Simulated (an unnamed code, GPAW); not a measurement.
# A Ga chain with a Ti atom bridging one bond: relaxation, then transmission at several levels, part 2 of 4

How well does a Ga chain with a Ti atom bridging one bond conduct once its atoms have relaxed, and how much do cheaper levels lose?

GPAW 26.7.0 and the unnamed code; unnamed-code plane waves; relaxation of the junction with the lead ends held; PAW set soft_1 (the session's first sound run).

So far. Step 2 (Relaxation): The relaxation lowered the energy of the cell by 0.193 eV.

**3. Plane-wave reference (PBE)**

Plane waves give the reference curve, free of the bias of atom-centred orbitals.

This step: unnamed-code plane waves; Landauer transmission by layers, zero bias; PAW set soft_1 (unnamed code).

Contents of input.yaml:

```yaml
crystal:
  lattice:
    - [9.0, 0.0, 0.0]
    - [0.0, 9.0, 0.0]
    - [0.0, 0.0, 30.8]
  atoms:
    - { symbol: Ga, position: [0.5, 0.5, 0.0413961039] }
    - { symbol: Ga, position: [0.5, 0.5, 0.1241883117] }
    - { symbol: Ga, position: [0.5, 0.5, 0.2069805195] }
    - { symbol: Ga, position: [0.5, 0.5, 0.2897727273] }
    - { symbol: Ga, position: [0.4111131801, 0.4413956865, 0.376012358] }
    - { symbol: Ga, position: [0.4898825265, 0.4862519039, 0.4583938979] }
    - { symbol: Ti, position: [0.7174522584, 0.5175306414, 0.5015796233] }
    - { symbol: Ga, position: [0.4943139547, 0.4903058744, 0.5471029511] }
    - { symbol: Ga, position: [0.3889411361, 0.5127265951, 0.6273149565] }
    - { symbol: Ga, position: [0.5, 0.5, 0.7102272727] }
    - { symbol: Ga, position: [0.5, 0.5, 0.7930194805] }
    - { symbol: Ga, position: [0.5, 0.5, 0.8758116883] }
    - { symbol: Ga, position: [0.5, 0.5, 0.9586038961] }
kpoints:
  mp_grid: { grid: [1, 1, 3] }
hamiltonian:
  xc: pbe
  pseudopotentials: { kind: paw, paw: { folder: soft_1 } }
scf:
  occupations: { method: fermi_dirac, width: 0.1 }
output:
  transmission:
    leads: [[0, 1]]
    e_range: [-2, 2]
    de: 0.025
    kmesh: [1, 1]
    reduced_basis: true
  write_potential: true
  write_density: true
  volumetric_format: npy
  elf: true
```

Started as:

```sh
> dft run input.yaml --threads 4 --pin off --max-ram 8192MiB --backend cpu --events-out ev --progress --plain --runs-dir out
```

Numbers of over 12 decimals in the logs are rounded to 6 here.

What it wrote:

```text
[...]
Crystal: 13 atoms, lattice volume = 2494.800 Å³
Basis set: ecut = 420 eV, 48675 PW (Γ)
Bands: 101, of which v1, the nominal top of the filled ones, is band 84 counted from 1 (83 counted from 0)
Symmetry: 1 space group operations
[...]
k-points: 2 of 3 (time reversal used)
[...]
SCF iter   1: F=—  HF=-47882.526534 eV  |F-HF|=—  |Δ(HF+E_count)|=         —  Δρ=4.31e-2  dr2=2.00e2  ethr=3.10e-3  ⟨swp⟩=6.0  Hψ=704  notcnv=0
[...]
SCF iter  17: F=-47877.696661 eV  HF=-47877.696661 eV  |F-HF|=1.40e-8  |Δ(HF+E_count)|=   1.20e-8  Δρ=9.88e-7  dr2=5.09e-8  ethr=5.95e-11  ⟨swp⟩=10.5  Hψ=689  notcnv=0
SCF 1 converged in 17 iterations: F = -47877.696661 eV  dr2 = 5.09e-8
[...]
transmission: 39 of 234 steps passed
transmission: 78 of 234 steps passed
[...]
transmission: 234 of 234 steps passed
WARN: The output density's exchange-correlation potential varies sharply where the density is thin. Do not read a vacuum level from v_tot or v_xc, or from such a field of the output density. On a cell that repeats whose density bears no net charge and no dipole along the vacuum's axis use v_es (v_loc + v_h of the components); under efield.dipole_correction with no amplitude use v_es + v_field, which holds any externa [...]
SCF converged after 17 iterations
Free energy (F): -47877.696661 eV
[...]
Internal energy: -47876.910386 eV  (E = F + TS)
E sigma→0 (E₀):  -47877.303524 eV
Entropy (-TS):   -0.786275 eV (-60.483 meV/atom)
Fermi energy:    -2.344842 eV
[...]
--- Band table (eV) ---
  k-point 0: bands = [... 80 lower, -2.6311, -2.5332, -2.5115, -2.4019, -2.3611, -2.2240, -2.1269, -2.0184, ... 13 higher]
  k-point 1: bands = [... 80 lower, -2.5646, -2.5517, -2.4360, -2.3404, -2.3101, -2.2811, -2.0866, -2.0448, ... 13 higher]
--- Transmission ---
  basis      : 717 plane waves across, 39 finite elements along
  points     : 1, standing for a mesh of 1 x 1
  filling    : by the input's occupations and mesh, since the crystals that have channels conduct as metals do. If one of these is a semiconductor, that mesh has misplaced its level
  energies   : 161 from -2.000000 to 2.000000 eV about the Fermi level, 0.025000 eV apart; the leads are filled to 0.000000 eV, and channels, transmission and decay are at 0.000000 eV
  crystal 0  : Ga1, at the sites [0, 1], period 2.5500 Å, over 20.40 Å; its Hamiltonian steps by up to 26.7 meV: too much for a lead, lay more layers or, if its atoms are ordered, name the step of that order
    offset         : up to 0.0000 Å between an atom of the period and one for which it stands
    filled         : 32.2 meV over the level at which it is neutral
    channels       : 3.000000e0 a spin
    conductance    : 2.8696e14 S/m² at 300 K; may be off by some 0.0 % by where its bands' edges are placed, 0.0 % from the distance to neutral
  junction   : crystal 0 to crystal 0, 0.70 to 28.95 Å
    transmission   : 1.021097e0 a spin
    error estimate : 1.596804e-4 a spin from the reduction of the transverse basis, at the most 1.550200e-3 at -0.700000 eV
    conductance    : 1.0115e14 S/m² at 300 K (1.0112e14 on every other energy)
    error estimate : 0.0 % from the energy spacing and 0.0 % from band edges of the leads and from resonances (wavevectors taken as independent; lower de), 0.0 % from the reduction of the transverse basis, 14.2 % from the steps of its leads' Hamiltonians or their offsets (lay more layers), 6.1 % from the distance to neutral
    resistance     : 6.4010e-3 Ω µm² beyond half of each lead's own
```

Wall time 75 s (4 threads of Intel Xeon Platinum 8488C (Sapphire Rapids), shared host); peak memory 2.6 GiB.

The column dr2 measures how far the density is from self-consistency, as an energy; F and HF (Harris–Foulkes) agree once it is small.

Numbers from this step:

| Quantity | Value |
| --- | --- |
| lead level | 0 eV from the Fermi level |
| transmission at the Fermi level (one spin) | 1.021 |
| open channels of the lead at the Fermi level (one spin) | 3 |
| step of the potential along the lead | 26.7 meV |
| offset of the lead | 0 Å |
| filling of the lead less its bulk value, in size | 32.2 meV |
| conductance | 1.057 G₀ |

One spin. Transmission, zone mean against energy, zero at the Fermi level:

energy (eV), transmission, zone mean and a bar:
```
   -2.000       0.19 ###
   -1.900       0.18 ###
   -1.800       0.17 ##
   -1.700       0.15 ##
   -1.600       0.12 ##
   -1.500       0.00 
   -1.400       0.51 #######
   -1.300       0.37 #####
   -1.200       0.37 #####
   -1.100       0.40 ######
   -1.000       0.46 ######
   -0.900       0.54 ########
   -0.800       0.65 #########
   -0.700       0.93 #############
   -0.600       0.92 #############
   -0.550       0.95 #############
   -0.500       0.68 ##########
   -0.400       0.96 #############
   -0.300       0.93 #############
   -0.200       1.01 ##############
   -0.100       0.93 #############
    0.000       1.02 ##############
    0.075       1.36 ###################
    0.100       1.35 ###################
    0.200       0.52 #######
    0.300       0.48 #######
    0.325       1.06 ###############
    0.400       0.17 ##
    0.500       0.20 ###
    0.600       0.27 ####
    0.700       0.44 ######
    0.800       0.80 ###########
    0.900       1.32 ##################
    1.000       1.61 #######################
    1.100       1.68 ########################
    1.200       1.73 ########################
    1.300       1.82 #########################
    1.400       1.92 ###########################
    1.500       2.04 ############################
    1.600       2.12 ##############################
    1.675       2.15 ##############################
    1.700       2.14 ##############################
    1.800       2.01 ############################
    1.900       1.72 ########################
    2.000       1.44 ####################
```

One spin. Open channels, zone mean against energy, zero at the Fermi level:

```tsv
energy (eV)	open channels, zone mean
-2.000	1
-1.900	1
-1.800	1
-1.700	1
-1.600	1
-1.500	0
-1.400	1
-1.300	1
-1.200	1
-1.100	1
-1.000	1
-0.900	1
-0.800	1
-0.700	1
-0.600	1
-0.500	1
-0.400	1
-0.300	1
-0.200	3
-0.100	3
0.000	3
0.100	3
0.200	3
0.300	3
0.400	3
0.500	3
0.600	3
0.700	3
0.800	3
0.900	3
1.000	3
1.100	3
1.200	3
1.300	3
1.400	3
1.500	3
1.600	3
1.700	3
1.800	3
1.900	3
2.000	3
```

Crystal 0, spin -, k parallel (0, 0); distinct values, listed up to 1.5 1/Å. Table of Im kz of the slowest decaying states by energy, zero at the Fermi level:

```tsv
energy (eV)	decay 1 (Å⁻¹)	decay 2 (Å⁻¹)	decay 3 (Å⁻¹)	decay 4 (Å⁻¹)
-2.000	0.644	0.645	1.14	1.27
-1.800	0.607	0.607	1.11	1.25
-1.600	0.567	0.567	1.09	1.22
-1.400	0.523	0.524	1.07	1.20
-1.200	0.476	0.477	1.04	1.18
-1.000	0.423	0.423	1.01	1.16
-0.800	0.361	0.362	0.988	1.14
-0.600	0.286	0.287	0.960	1.11
-0.400	0.181	0.183	0.932	1.09
-0.200	0.903	1.06	1.18	1.18
0.000	0.873	1.04	1.15	1.15
0.200	0.842	1.01	1.13	1.13
0.400	0.809	0.986	1.11	1.11
0.600	0.776	0.958	1.09	1.09
0.800	0.741	0.931	1.06	1.06
1.000	0.704	0.902	1.04	1.04
1.200	0.665	0.872	1.01	1.01
1.400	0.624	0.841	0.985	0.988
1.600	0.579	0.809	0.958	0.962
1.800	0.531	0.776	0.930	0.935
2.000	0.479	0.741	0.900	0.907
```

Crystal 0, spin -, k parallel (0, 0). Re kz of states that move upwards against energy, zero at the Fermi level:

```tsv
energy (eV)	channel 1 (Å⁻¹)	channel 2 (Å⁻¹)	channel 3 (Å⁻¹)
-2.000	1.18	-	-
-1.800	1.20	-	-
-1.600	1.22	-	-
-1.400	-1.23	-	-
-1.200	-1.20	-	-
-1.000	-1.18	-	-
-0.800	-1.17	-	-
-0.600	-1.15	-	-
-0.400	-1.13	-	-
-0.200	-1.11	0.125	0.128
0.000	-1.09	0.255	0.256
0.200	-1.07	0.339	0.340
0.400	-1.05	0.406	0.407
0.600	-1.04	0.464	0.465
0.800	-1.02	0.516	0.517
1.000	-1.00	0.563	0.564
1.200	-0.983	0.607	0.608
1.400	-0.966	0.649	0.649
1.600	-0.949	0.688	0.688
1.800	-0.932	0.725	0.726
2.000	-0.916	0.761	0.762
```

The electrostatic potential energy of an electron (with the applied field's), less the Fermi level, planar mean oscillates, so the rows of the table below give means over windows of 1.28 Å about each position, cut where the curve ends. Its first 14 maxima inside the range that stand out by 2 % of the span (Å: eV): 1.3: 3.54, 2.6: 3.62, 3.9: 3.55, 5.1: 3.61, 6.4: 3.50, 7.6: 3.50, 9.0: 3.35, 10.3: 3.41, 11.6: 3.22, 12.8: 3.37, 14.0: 3.16, 17.0: 3.21, 18.1: 3.37, 19.4: 3.28. Its first 14 minima: 0.7: 3.23, 1.9: 3.23, 3.3: 3.24, 4.4: 3.23, 5.8: 3.21, 7.0: 3.16, 8.3: 3.07, 9.6: 3.02, 11.0: 2.94, 12.1: 2.93, 13.5: 2.99, 15.4: 1.53, 17.4: 3.03, 18.7: 2.98.

Table of electrostatic potential energy of an electron (with the applied field's), less the Fermi level, planar mean by z; means over each step:

```tsv
z (Å)	electrostatic potential energy of an electron (with the applied field's), less the Fermi level, planar mean (eV)
0.64	3.41
1.92	3.42
3.20	3.42
4.48	3.42
5.76	3.39
7.04	3.34
8.32	3.25
9.60	3.22
10.88	3.15
12.16	3.12
13.44	3.16
14.72	2.19
16.00	1.99
17.28	3.13
18.56	3.17
19.84	3.18
21.12	3.26
22.40	3.28
23.68	3.36
24.96	3.38
26.24	3.42
27.52	3.41
28.80	3.42
30.08	3.40
```

The valence density, planar mean oscillates, so the rows of the table below give means over windows of 2.57 Å about each position, cut where the curve ends. Its maxima inside the range that stand out by 2 % of the span (Å: e/Å³): 1.3: 0.215, 3.9: 0.214, 6.4: 0.212, 9.0: 0.208, 11.6: 0.212, 14.1: 0.222, 15.4: 0.150, 16.8: 0.220, 19.4: 0.205, 21.8: 0.208, 24.4: 0.212, 26.9: 0.214, 29.5: 0.215. Its minima: 2.6: 0.0137, 5.1: 0.0138, 7.7: 0.0136, 10.3: 0.0121, 12.8: 0.0141, 14.7: 0.0549, 16.3: 0.0492, 18.1: 0.0150, 20.5: 0.0136, 23.1: 0.0136, 25.7: 0.0138, 28.2: 0.0137.

Valence density, planar mean against z; means over each step:

z (Å), valence density, planar mean (e/Å³) and a bar from the least value:
```
     1.28      0.063 #
     3.85      0.063 #
     6.42      0.063 #
     8.99      0.062 
    11.56      0.062 
    14.13      0.090 ###########################
    16.70      0.093 ##############################
    19.27      0.063 #
    21.84      0.063 #
    24.41      0.063 #
    26.98      0.063 #
    29.55      0.066 ####
```

ELF in the ca plane at fractional y = 0.500, with atoms of Ga and Ti within 0.2 Å of it. It is the smooth field of the valence electrons, not physical close to the nuclei.

Values, 13 rows by 16 columns, each cell a mean:
```
0.00 0.00 0.00 0.00 0.00 0.00 0.06 0.30 0.25 0.26 0.25 0.03 0.00 0.00 0.00 0.00
0.02 0.01 0.02 0.01 0.00 0.02 0.21 0.33 0.12 0.13 0.34 0.15 0.01 0.00 0.01 0.02
0.08 0.06 0.13 0.08 0.01 0.04 0.33 0.26 0.38 0.33 0.29 0.28 0.02 0.01 0.12 0.12
0.22 0.19 0.40 0.28 0.04 0.07 0.45 0.35 0.59 0.54 0.41 0.40 0.05 0.07 0.39 0.40
0.40 0.40 0.49 0.49 0.11 0.11 0.46 0.54 0.36 0.35 0.55 0.43 0.09 0.18 0.57 0.49
0.32 0.42 0.23 0.47 0.27 0.25 0.40 0.27 0.33 0.34 0.25 0.40 0.23 0.30 0.44 0.23
0.24 0.37 0.08 0.44 0.34 0.32 0.43 0.07 0.33 0.31 0.08 0.44 0.30 0.37 0.37 0.09
0.40 0.41 0.28 0.48 0.31 0.26 0.52 0.26 0.40 0.39 0.27 0.50 0.15 0.28 0.46 0.26
0.46 0.31 0.33 0.42 0.41 0.35 0.52 0.48 0.45 0.42 0.44 0.50 0.23 0.36 0.47 0.29
0.25 0.13 0.12 0.24 0.50 0.44 0.28 0.30 0.24 0.19 0.22 0.37 0.48 0.59 0.36 0.11
0.09 0.05 0.04 0.09 0.26 0.21 0.08 0.05 0.03 0.02 0.03 0.15 0.47 0.53 0.20 0.04
0.02 0.01 0.01 0.02 0.05 0.03 0.01 0.00 0.00 0.00 0.00 0.02 0.14 0.19 0.07 0.01
0.00 0.00 0.00 0.00 0.00 0.00 0.00 0.02 0.08 0.07 0.02 0.00 0.01 0.02 0.01 0.00
```
Columns run along c (16.0 Å, from fractional 0.22 to 0.74 of the cell), rows up along a (9.0 Å). Atoms in or near the plane, at fractional coordinates: Ga at (0.29, 0.50), Ga at (0.46, 0.49), Ti at (0.50, 0.72), Ga at (0.55, 0.49), Ga at (0.63, 0.39), Ga at (0.71, 0.50).

Valence density in the ca plane at fractional y = 0.500, with atoms of Ga and Ti within 0.2 Å of it. It is the smooth field of the valence electrons, not physical close to the nuclei.

Values in e/Å³, 13 rows by 16 columns, each cell a mean:
```
 0  0  0  0  0  0  0  0  0  0  0  0  0  0  0  0
 0  0  0  0  0  0  0  0  0  0  0  0  0  0  0  0
 0  0  0  0  0  0  0  0  1  1  0  0  0  0  0  0
 0  0  0  0  0  0  0  0  5  4  0  0  0  0  0  0
 0  0  0  0  0  0  0  0  1  1  0  0  0  0  0  0
 1  0  3  0  0  0  0  2  0  1  2  0  0  0  0  3
 5  1 16  0  0  0  0 15  1  1 15  0  0  0  1 16
 0  0  1  0  1  2  0  2  0  0  1  0 11  3  0  1
 0  0  0  0  0  0  0  0  0  0  0  0  4  1  0  0
 0  0  0  0  0  0  0  0  0  0  0  0  0  0  0  0
 0  0  0  0  0  0  0  0  0  0  0  0  0  0  0  0
 0  0  0  0  0  0  0  0  0  0  0  0  0  0  0  0
 0  0  0  0  0  0  0  0  0  0  0  0  0  0  0  0
```
Columns run along c (16.0 Å, from fractional 0.22 to 0.74 of the cell), rows up along a (9.0 Å). Atoms in or near the plane, at fractional coordinates: Ga at (0.29, 0.50), Ga at (0.46, 0.49), Ti at (0.50, 0.72), Ga at (0.55, 0.49), Ga at (0.63, 0.39), Ga at (0.71, 0.50).

Electrostatic potential energy in the ca plane at fractional y = 0.500, with atoms of Ga and Ti within 0.2 Å of it. With pseudopotentials it is smooth inside the atoms' cores, unlike the true potential.

Values in eV, 13 rows by 16 columns, each cell a mean:
```
  1   1   1   1   1   1   1   0  -1  -1   0   1   1   1   1   1
  1   1   1   1   1   1   1  -1  -4  -4   0   1   1   1   1   1
  1   1   1   1   1   1   1  -2 -12 -12  -1   1   1   1   1   1
  1   1   1   1   1   1   1  -3 -14 -14  -2   1   2   1   1   1
 -2  -1  -4   0   1   1   1  -3 -12 -12  -3   1   1   1  -1  -4
 -6  -7  -2  -5  -1  -1  -3  -4  -8  -8  -3  -3  -1  -1  -6  -2
 -1  -6  11  -7  -8  -9  -7  10  -4  -4  10  -7  -8  -7  -5  10
 -7  -6  -7  -4  -6  -4  -5  -5  -5  -6  -6  -7   5  -3  -6  -7
  0   0  -2   0  -8  -9  -1  -2   0   0  -1  -3  -2  -5  -1  -2
  1   1   1   1  -1  -1   1   1   1   1   1   0  -5  -3   1   1
  1   1   1   1   1   1   1   1   1   1   1   1   0   1   1   1
  1   1   1   1   1   1   1   1   1   1   1   1   1   1   1   1
  1   1   1   1   1   1   1   1   0   0   1   1   1   1   1   1
```
Columns run along c (16.0 Å, from fractional 0.22 to 0.74 of the cell; values clipped at the 3rd and 97th percentile), rows up along a (9.0 Å). Atoms in or near the plane, at fractional coordinates: Ga at (0.29, 0.50), Ga at (0.46, 0.49), Ti at (0.50, 0.72), Ga at (0.55, 0.49), Ga at (0.63, 0.39), Ga at (0.71, 0.50).

The largest of the program's own error estimates on the conductance is 14 %. T at the Fermi level is 1.02; the potential still steps by 26.7 meV from one lead period to the next, more than the program accepts for a lead, so the cell is too short for a firm reference, and the program's own error estimates apply.

(Part 2 of 4 ends here.)

[Logs are printed without paths, hosts, clocks, repeated set-up lines and the standing remarks that a program may print on its own settings, such as how far it seeks lower states.]

[Hosts, paths, dates, database ids (printed as entryN), source tags and the programs' standing remarks are cut or masked in the printed files.]
